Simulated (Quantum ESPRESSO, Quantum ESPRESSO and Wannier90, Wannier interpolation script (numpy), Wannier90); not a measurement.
# Spin Hall response of 2H PtSSe monolayer

Wanted: a Wannier model of 2H PtSSe monolayer with spin–orbit coupling and its spin Hall conductivity.

Main program and level: Quantum ESPRESSO and Wannier90; PBE, plane waves, spinors with spin–orbit coupling; Wannier interpolation.

## (1) Set-up

The cell holds 3 atoms: 1 Pt, 1 S and 1 Se. Its edges and angles: a = 3.166 Å, b = 3.166 Å, c = 16.210 Å, α = 90.0°, β = 90.0°, γ = 120.0°. own sheet built from covalent radii, 13 A of vacuum; start for a relaxation. Vacuum lies along c.

 

## (2) Coarse relaxation

The built sheet is only a guess, so atoms and in-plane cell are relaxed first, cheaply: no spin–orbit coupling and a coarse mesh. The height of the cell is held.

relax.in reads:

```
&control
  calculation = 'vc-relax', prefix = 'w', outdir = './tmp', pseudo_dir = './pseudo', forc_conv_thr = 2e-03, etot_conv_thr = 1e-5, nstep = 45
/
&system
  ibrav = 0, nat = 3, ntyp = 3
  ecutwfc = 77
  occupations = 'smearing', smearing = 'fd', degauss = 0.003675
/
&electrons
  conv_thr = 1e-09, mixing_beta = 0.4, electron_maxstep = 100
/
&ions
/
&cell
  cell_dofree = '2Dxy', press_conv_thr = 2.0
/
CELL_PARAMETERS angstrom
 3.1658900000 0.0000000000 0.0000000000
 -1.5829450000 2.7417410000 0.0000000000
 0.0000000000 0.0000000000 16.2100000000
ATOMIC_SPECIES
 Pt 1.0 Pt.upf
 S 1.0 S.upf
 Se 1.0 Se.upf
ATOMIC_POSITIONS crystal
 Pt 0.0000000000 0.0000000000 0.5045806400
 S 0.3333333300 0.6666666700 0.5968514100
 Se 0.3333333300 0.6666666700 0.3985679500
K_POINTS automatic
 6 6 1 0 0 0
```

The run is started by

```sh
$ OMP_NUM_THREADS=1 mpirun -n 4 pw.x -nk 4 -in relax.in > relax.out
```

The log of the run:

```text
[excerpt: banner, timings and solver notes left out]
Program PWSCF v.7.5 starts
     bravais-lattice index     =            0
     lattice parameter (alat)  =       5.9827  a.u.
     unit-cell volume          =     949.5151 (a.u.)^3
     number of atoms/cell      =            3
     number of atomic types    =            3
     number of electrons       =        40.00
     number of Kohn-Sham states=           24
[...]
Called by electrons:
     Called by c_bands:
     Called by *egterg:
     Called by h_psi:
                                        0.00s GPU  (    1314 calls)
     General routines
     Parallel routines
=------------------------------------------------------------------------------=
   JOB DONE.
=------------------------------------------------------------------------------=
=------------------------------------------------------------------------------=
   JOB DONE.
=------------------------------------------------------------------------------=
[key lines of the parts left out:]
!    total energy              =    -525.69287555 Ry
the Fermi energy is     1.5000 ev
convergence has been achieved in  13 iterations
```

Elapsed: 2.6 min, on 4 MPI ranks of Arm Neoverse V1, shared host.

Over 12 geometries the lattice constant goes from 3.166 to 3.369 Å and the thickness between the outer atoms from 3.21 to 3.12 Å; the total force ends at 0.0017 eV/Å.

## (3) Relaxation

A finer mesh and a tighter force limit carry the relaxation on; a new start also renews the basis for the changed cell.

relax.in reads:

```
&control
  calculation = 'vc-relax', prefix = 'w', outdir = './tmp', pseudo_dir = './pseudo', forc_conv_thr = 4e-04, etot_conv_thr = 1e-5, nstep = 45
/
&system
  ibrav = 0, nat = 3, ntyp = 3
  ecutwfc = 77
  occupations = 'smearing', smearing = 'fd', degauss = 0.003675
/
&electrons
  conv_thr = 1e-09, mixing_beta = 0.4, electron_maxstep = 100
/
&ions
/
&cell
  cell_dofree = '2Dxy', press_conv_thr = 0.5
/
CELL_PARAMETERS angstrom
 3.3692137499 0.0000000000 0.0000000000
 -1.6846068749 2.9178246982 0.0000000000
 0.0000000000 0.0000000000 16.2100000000
ATOMIC_SPECIES
 Pt 1.0 Pt.upf
 S 1.0 S.upf
 Se 1.0 Se.upf
ATOMIC_POSITIONS crystal
 Pt 0.0000000000 0.0000000000 0.5077587017
 S 0.3333333333 0.6666666667 0.5922870602
 Se 0.3333333333 0.6666666667 0.3999542380
K_POINTS automatic
 8 8 1 0 0 0
```

The log of the run:

```text
[excerpt: banner, timings and solver notes left out]
[banner, memory and clock lines left out]
     bravais-lattice index     =            0
     lattice parameter (alat)  =       6.3669  a.u.
     unit-cell volume          =    1075.3934 (a.u.)^3
     number of atoms/cell      =            3
     number of atomic types    =            3
     number of electrons       =        40.00
     number of Kohn-Sham states=           24
[...]
total   stress  (Ry/bohr**3)                   (kbar)     P=        3.00
   0.00003680  -0.00000000   0.00000000            5.41       -0.00        0.00
  -0.00000000   0.00003680   0.00000000           -0.00        5.41        0.00
   0.00000000   0.00000000  -0.00001234            0.00        0.00       -1.82
     XML data file, charge density, pseudopotentials, collected wavefunctions
                                        0.00s GPU  (    1274 calls)
                                        0.00s GPU  (    1274 calls)
[key lines of the parts left out:]
!    total energy              =    -525.69701374 Ry
the Fermi energy is     1.0705 ev
convergence has been achieved in  13 iterations
```

The job ended after 3 min (4 MPI ranks).

Over 10 geometries the lattice constant goes from 3.369 to 3.488 Å and the thickness between the outer atoms from 3.12 to 2.95 Å; the total force ends at 0.011 eV/Å.

## (4) SCF on spinors

Without spin–orbit coupling the spin Hall conductivity of a non-magnetic crystal vanishes, so the run uses two-component states. It also sets the energy scale for the windows of the Wannier step.

scf.in reads:

```
&control
  calculation = 'scf', prefix = 'w', outdir = './tmp', pseudo_dir = './pseudo'
/
&system
  ibrav = 0, nat = 3, ntyp = 3
  ecutwfc = 73
  occupations = 'smearing', smearing = 'fd', degauss = 0.003675
  nbnd = 49
  noncolin = .true., lspinorb = .true.
/
&electrons
  conv_thr = 1e-09, mixing_beta = 0.4, mixing_mode = 'plain', electron_maxstep = 100
/
CELL_PARAMETERS angstrom
 3.48819020 0.00000000 0.00000000
 -1.74409510 3.02086133 0.00000000
 0.00000000 0.00000000 16.21000000
ATOMIC_SPECIES
 Pt 1.0 Pt.upf
 S 1.0 S.upf
 Se 1.0 Se.upf
ATOMIC_POSITIONS crystal
 Pt -0.00000000 -0.00000000 0.50702908
 S 0.33333333 0.66666667 0.58756359
 Se 0.33333333 0.66666667 0.40540733
K_POINTS automatic
 7 7 1 0 0 0
```

The run is started by

```sh
$ OMP_NUM_THREADS=1 mpirun -n 4 pw.x -nk 4 -in scf.in > scf.out
```

The log of the run:

```text
[excerpt: banner, timings and solver notes left out]
[banner, memory and clock lines left out]
     bravais-lattice index     =            0
     lattice parameter (alat)  =       6.5917  a.u.
     unit-cell volume          =    1152.6848 (a.u.)^3
     number of atoms/cell      =            3
     number of atomic types    =            3
     number of electrons       =        40.00
     number of Kohn-Sham states=           49
     kinetic-energy cutoff     =      73.0000  Ry
     charge density cutoff     =     292.0000  Ry
     scf convergence threshold =      1.0E-09
     mixing beta               =       0.4000
     number of iterations used =            8  plain     mixing
     Exchange-correlation= PBE
                           (   1   4   3   4   0   0   0)
     Non magnetic calculation with spin-orbit
     celldm(1)=   6.591724  celldm(2)=   0.000000  celldm(3)=   0.000000
     celldm(4)=   0.000000  celldm(5)=   0.000000  celldm(6)=   0.000000
     crystal axes: (cart. coord. in units of alat)
               a(1) = (   1.000000   0.000000   0.000000 )
               a(2) = (  -0.500000   0.866025   0.000000 )
               a(3) = (   0.000000   0.000000   4.647109 )
     reciprocal axes: (cart. coord. in units 2 pi/alat)
               b(1) = (  1.000000  0.577350 -0.000000 )
               b(2) = (  0.000000  1.154701  0.000000 )
               b(3) = (  0.000000 -0.000000  0.215188 )
     PseudoPot. # 1 for Pt read from file:
     ./pseudo/Pt.upf
     Pseudo is Norm-conserving + core correction, Zval = 18.0
     Generated using ONCVPSP code by D. R. Hamann
     PseudoPot. # 2 for S  read from file:
     ./pseudo/S.upf
     Pseudo is Norm-conserving + core correction, Zval =  6.0
     Generated using ONCVPSP code by D. R. Hamann
     PseudoPot. # 3 for Se read from file:
     ./pseudo/Se.upf
     Pseudo is Norm-conserving + core correction, Zval = 16.0
     Generated using ONCVPSP code by D. R. Hamann
     atomic species   valence    mass     pseudopotential
     Pt               18.00     1.00000     Pt( 1.00)
     S                 6.00     1.00000     S ( 1.00)
     Se               16.00     1.00000     Se( 1.00)
      6 Sym. Ops. (no inversion) found
   Cartesian axes
     site n.     atom                  positions (alat units)
         1        Pt     tau(   1) = (   0.0000000   0.0000000   2.3562194  )
[... cut ...]
     1.7717   1.8534   2.3401   2.3666   4.3727   4.4191   6.9170   7.0186
     7.3839
          k = 0.1429 0.2474 0.0000 ( 12095 PWs)   bands (ev):
   -98.0874 -98.0874 -63.3759 -63.3757 -48.5337 -48.5304 -48.3210 -48.3204
   -47.9353 -47.9334 -47.9253 -47.9247 -47.0428 -47.0424 -47.0378 -47.0375
   -47.0317 -47.0311 -13.5934 -13.5724 -12.2611 -12.2528  -5.4073  -5.3237
    -5.0353  -4.9018  -4.5208  -4.3830  -3.8580  -3.6521  -3.4813  -3.2174
    -2.3708  -2.2988  -0.8229  -0.7483   0.1103   0.3101   0.4222   0.5292
     0.9522   1.0961   1.9988   2.1744   5.9252   5.9459   6.2404   6.2743
     6.6690
          k = 0.1429 0.4124 0.0000 ( 12170 PWs)   bands (ev):
   -98.0872 -98.0872 -63.3774 -63.3771 -48.5361 -48.5336 -48.3298 -48.3288
   -47.9345 -47.9325 -47.9264 -47.9249 -47.0427 -47.0422 -47.0384 -47.0377
   -47.0315 -47.0310 -13.0903 -13.0437 -12.0243 -12.0134  -5.6862  -5.6329
    -5.0720  -4.8826  -4.5316  -4.3947  -3.9192  -3.7651  -3.1228  -3.0395
    -2.7856  -2.4520  -1.6446  -1.4455  -0.8701  -0.7473  -0.0447   0.2555
     1.2495   1.3895   2.1643   2.3109   5.3014   5.3786   7.1678   7.1828
     7.6438
          k = 0.1429 0.5774 0.0000 ( 12201 PWs)   bands (ev):
   -98.0872 -98.0872 -63.3780 -63.3777 -48.5364 -48.5357 -48.3337 -48.3325
   -47.9338 -47.9320 -47.9270 -47.9250 -47.0426 -47.0420 -47.0387 -47.0378
   -47.0313 -47.0310 -12.8424 -12.7824 -11.9024 -11.8884  -5.8182  -5.7660
    -5.3211  -5.1188  -4.5634  -4.3400  -3.8983  -3.7691  -2.9181  -2.7450
    -2.4563  -2.3836  -2.1509  -1.7593  -1.5131  -1.2772  -0.3500   0.2280
     1.6766   1.7883   2.0719   2.1996   4.6430   4.7337   7.3401   7.5710
     8.0710
          k = 0.2857 0.4949 0.0000 ( 12173 PWs)   bands (ev):
   -98.0871 -98.0871 -63.3782 -63.3777 -48.5367 -48.5356 -48.3350 -48.3333
   -47.9339 -47.9314 -47.9273 -47.9245 -47.0426 -47.0417 -47.0387 -47.0374
   -47.0313 -47.0308 -12.8029 -12.7146 -11.8701 -11.8494  -5.6707  -5.4822
    -5.3525  -5.3035  -4.3654  -4.1968  -3.7728  -3.6220  -3.2875  -3.2257
    -2.8397  -2.6475  -2.0692  -1.8951  -1.7247  -1.4952  -0.1191   0.5539
     1.3106   1.4981   2.0876   2.2108   5.3090   5.3978   6.3725   6.7500
     8.7227
     the Fermi energy is     1.1049 ev
!    total energy              =    -526.09828746 Ry
     estimated scf accuracy    <          2.5E-10 Ry
     smearing contrib. (-TS)   =      -0.00141815 Ry
     internal energy E=F+TS    =    -526.09686931 Ry
     The total energy is F=E-TS. E is the sum of the following terms:
     one-electron contribution =   -1761.03549023 Ry
     hartree contribution      =     877.34266591 Ry
     xc contribution           =    -102.31265282 Ry
     ewald contribution        =     459.90860783 Ry
     convergence has been achieved in  11 iterations
     XML data file, charge density, pseudopotentials, collected wavefunctions
                                        0.00s GPU  (     109 calls)
                                        0.00s GPU  (     109 calls)
```

Elapsed: 63 s, on 4 MPI ranks.

Numbers from this step:

* Fermi energy: 1.105 eV

The run, held to time reversal, converged; its Fermi energy lies at 1.10 eV on this program's zero.

## (5) Reference path

A path that lies mostly off the mesh serves as the test of the interpolation.

bands.in reads:

```
&control
  calculation = 'bands', prefix = 'w', outdir = './tmp', pseudo_dir = './pseudo', verbosity = 'low'
/
&system
  ibrav = 0, nat = 3, ntyp = 3
  ecutwfc = 73
  occupations = 'smearing', smearing = 'fd', degauss = 0.003675
  nbnd = 49
  noncolin = .true., lspinorb = .true.
/
&electrons
  conv_thr = 1e-09, mixing_beta = 0.4, mixing_mode = 'plain', electron_maxstep = 100, diago_full_acc = .true.
/
CELL_PARAMETERS angstrom
 3.48819020 0.00000000 0.00000000
 -1.74409510 3.02086133 0.00000000
 0.00000000 0.00000000 16.21000000
ATOMIC_SPECIES
 Pt 1.0 Pt.upf
 S 1.0 S.upf
 Se 1.0 Se.upf
ATOMIC_POSITIONS crystal
 Pt -0.00000000 -0.00000000 0.50702908
 S 0.33333333 0.66666667 0.58756359
 Se 0.33333333 0.66666667 0.40540733
K_POINTS crystal_b
4
 0.00000000 0.00000000 0.00000000 10
 0.50000000 -0.00000000 0.00000000 10
 0.33333333 0.33333333 0.00000000 10
 0.00000000 0.00000000 0.00000000 10
```

The run is started by

```sh
$ OMP_NUM_THREADS=1 mpirun -n 4 pw.x -nk 4 -in bands.in > bands.out
```

The log of the run:

```text
[excerpt: banner, timings and solver notes left out]
[banner, memory and clock lines left out]
     bravais-lattice index     =            0
     lattice parameter (alat)  =       6.5917  a.u.
     unit-cell volume          =    1152.6848 (a.u.)^3
     number of atoms/cell      =            3
     number of atomic types    =            3
     number of electrons       =        40.00
     number of Kohn-Sham states=           49
     kinetic-energy cutoff     =      73.0000  Ry
     charge density cutoff     =     292.0000  Ry
     Exchange-correlation= PBE
[...]
-98.0875 -98.0875 -63.3739 -63.3739 -48.5285 -48.5285 -48.3096 -48.3096
   -47.9357 -47.9357 -47.9249 -47.9249 -47.0433 -47.0433 -47.0375 -47.0375
   -47.0321 -47.0321 -14.1591 -14.1591 -12.5203 -12.5203  -5.6976  -5.6976
    -4.8330  -4.8330  -4.3256  -4.3256  -3.5381  -3.5381  -3.1264  -3.1264
    -1.8450  -1.8450  -0.5641  -0.5641   1.4617   1.4617   1.5593   1.5593
     1.9020   1.9020   1.9859   1.9859   3.9986   3.9986   5.4585   5.4585
     5.7374
     XML data file, pseudopotentials, collected wavefunctions
                                        0.00s GPU  (     910 calls)
                                        0.00s GPU  (     910 calls)
```

It took 3.8 min on 4 MPI ranks.

## (6) States on the Wannier mesh

This interface needs every point of a uniform mesh, without symmetry, and many empty states for the outer window.

nscf.in reads:

```
&control
  calculation = 'nscf', prefix = 'w', outdir = './tmp', pseudo_dir = './pseudo', verbosity = 'low'
/
&system
  ibrav = 0, nat = 3, ntyp = 3
  ecutwfc = 73
  occupations = 'smearing', smearing = 'fd', degauss = 0.003675
  nbnd = 112
  noncolin = .true., lspinorb = .true.
  nosym = .true., noinv = .true.
/
&electrons
  conv_thr = 1e-09, mixing_beta = 0.4, mixing_mode = 'plain', electron_maxstep = 100, diago_full_acc = .true.
/
CELL_PARAMETERS angstrom
 3.48819020 0.00000000 0.00000000
 -1.74409510 3.02086133 0.00000000
 0.00000000 0.00000000 16.21000000
ATOMIC_SPECIES
 Pt 1.0 Pt.upf
 S 1.0 S.upf
 Se 1.0 Se.upf
ATOMIC_POSITIONS crystal
 Pt -0.00000000 -0.00000000 0.50702908
 S 0.33333333 0.66666667 0.58756359
 Se 0.33333333 0.66666667 0.40540733
K_POINTS crystal
25
 0.0000000000 0.0000000000 0.0000000000 0.04000000
 0.0000000000 0.2000000000 0.0000000000 0.04000000
 0.0000000000 0.4000000000 0.0000000000 0.04000000
 ... (the rest of the uniform mesh)
```

The run is started by

```sh
$ OMP_NUM_THREADS=1 mpirun -n 4 pw.x -nk 4 -in nscf.in > nscf.out
```

The log of the run:

```text
[excerpt: banner, timings and solver notes left out]
[banner, memory and clock lines left out]
     bravais-lattice index     =            0
     lattice parameter (alat)  =       6.5917  a.u.
     unit-cell volume          =    1152.6848 (a.u.)^3
     number of atoms/cell      =            3
     number of atomic types    =            3
     number of electrons       =        40.00
     number of Kohn-Sham states=          112
     kinetic-energy cutoff     =      73.0000  Ry
     charge density cutoff     =     292.0000  Ry
[...]
14.1392  14.1491  14.2680  14.3012  14.5160  14.5308  15.0219  15.0998
    15.2717  15.2843  15.6563  15.6676  15.8354  15.8469  16.1230  16.1911
    17.2175  17.3082  17.4336  17.5458  18.0934  18.1034  18.3196  18.3295
    18.5604  18.6109  18.9009  18.9589  19.4139  19.4483  19.8830  19.9932
    20.9085  20.9833  21.1576  21.1927  21.4837  21.5313  21.7876  21.9593
     the Fermi energy is     1.0892 ev
     (compare with:     1.1049 eV, computed in scf)
     XML data file, pseudopotentials, collected wavefunctions
                                        0.00s GPU  (     478 calls)
                                        0.00s GPU  (     478 calls)
```

It took 10 min on 4 MPI ranks; 40 min of CPU time.

## (7) The interface to Wannier90

Overlaps between neighbouring points give spreads and the position operator; the spin matrices serve the spin current.

pw2wan.in reads:

```
&inputpp
  outdir = './tmp', prefix = 'w', seedname = 'w'
  write_mmn = .true., write_amn = .true., write_spn = .true., spn_formatted = .true.
/
```

The run is started by

```sh
$ OMP_NUM_THREADS=1 mpirun -n 4 pw2wannier90.x -in pw2wan.in > pw2wannier90.out
```

The log of the run:

```text
[excerpt: banner, timings and solver notes left out]
[banner, memory and clock lines left out]
     Reading nscf_save data
     ./tmp/w.save/
     IMPORTANT: XC functional enforced from input :
     Exchange-correlation= PBE
                           (   1   4   3   4   0   0   0)
     Any further DFT definition will be discarded
     Please, verify this is what you really want
     Reading collected, re-writing distributed wavefunctions
      Spin CASE ( non-collinear )
  Wannier mode is: standalone
  -----------------
  *** Reading nnkp
  -----------------
[...]
0.000000    0.000000    2.356224  2  1  1    1.000000
[... cut ...]
  *** Compute  A projections
  Number of local k points =       25
  AMN calculated
  ---------------
  *** Compute  M
  ---------------
  Number of local k points =       25
  MMN calculated
  ------------------
  *** Compute  Spin
  ------------------
  Number of local k points =       25
  SPIN calculated
  *** Orbital terms are not computed
  *** SHC terms are not computed
  ----------------
  *** Write bands
  ----------------
  *** Plot info is not printed
  *** Parity info is not printed
  ------------
  *** Stop pp
  ------------
     Internal routines:
     Internal routines:
```

Elapsed: 56 s, on 4 MPI ranks; 3.7 min of CPU time.

[end of part 1 of 3]

[Logs and program files are shortened in this print: banners, set-up blocks, solver, clock and traceback lines can be left out without a mark of their own.]

[Logs are printed without paths, hosts, clocks, repeated set-up lines and the standing remarks that a program may print on its own settings, such as how far it seeks lower states.]

[Hosts, paths, dates, database ids (printed as entryN), source tags and the programs' standing remarks are cut or masked in the printed files.]

[Where a cell is said to come from a database of computed structures, the database is the Materials Project.]

[Lattice constants of own cells that a recipe calls measured were typed without a cited source.]
